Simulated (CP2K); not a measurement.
The O K edge of acetate was computed by TDDFT (CP2K XAS_TDP, aug-cc-pVDZ, TDA) at these levels: BHandHLYP, PBEh(45%) and PBEh(45%) + GW2X. The first three lines of O3 (bonded to C) with a strength over 0.0015, energy in eV and strength:

| run | first | second | third |
| --- | --- | --- | --- |
| 1 | 527.93 (0.030) | 528.76 (0.003) | 529.05 (0.002) |
| 2 | 530.57 (0.033) | 531.59 (0.002) | 531.81 (0.002) |
| 3 | 532.33 (0.030) | 533.16 (0.003) | 533.46 (0.002) |

**Question.** Which run is which?

Run 1: PBEh(45%) (45 % exact exchange). Run 2: BHandHLYP (50 % exact exchange). Run 3: PBEh(45%) + GW2X (45 % exact exchange). Self-interaction lifts the core level, so the uncorrected lines rise with the share of exact exchange. The GW2X run keeps the spacings of its parent: 0.83 eV between the first two lines in run 3, 0.83 eV in run 1. Its shift is +4.40 eV, since the Kohn–Sham level at this share of exchange lies that far above the quasiparticle level.

Run times and hardware (CP2K, core-level spectrum, C2H3O2, 7 atoms, charge -1, basis aug-cc-pVDZ), all on 2 threads of Arm Neoverse V1, shared host:

| level | runs | wall time |
| --- | --- | --- |
| PBEh(45%), all-electron | 2 | 13 to 14 s each |
| BHandHLYP, all-electron | 1 | 31 s |

[Hosts, paths, dates, database ids (printed as entryN), source tags and the programs' standing remarks are cut or masked in the printed files.]
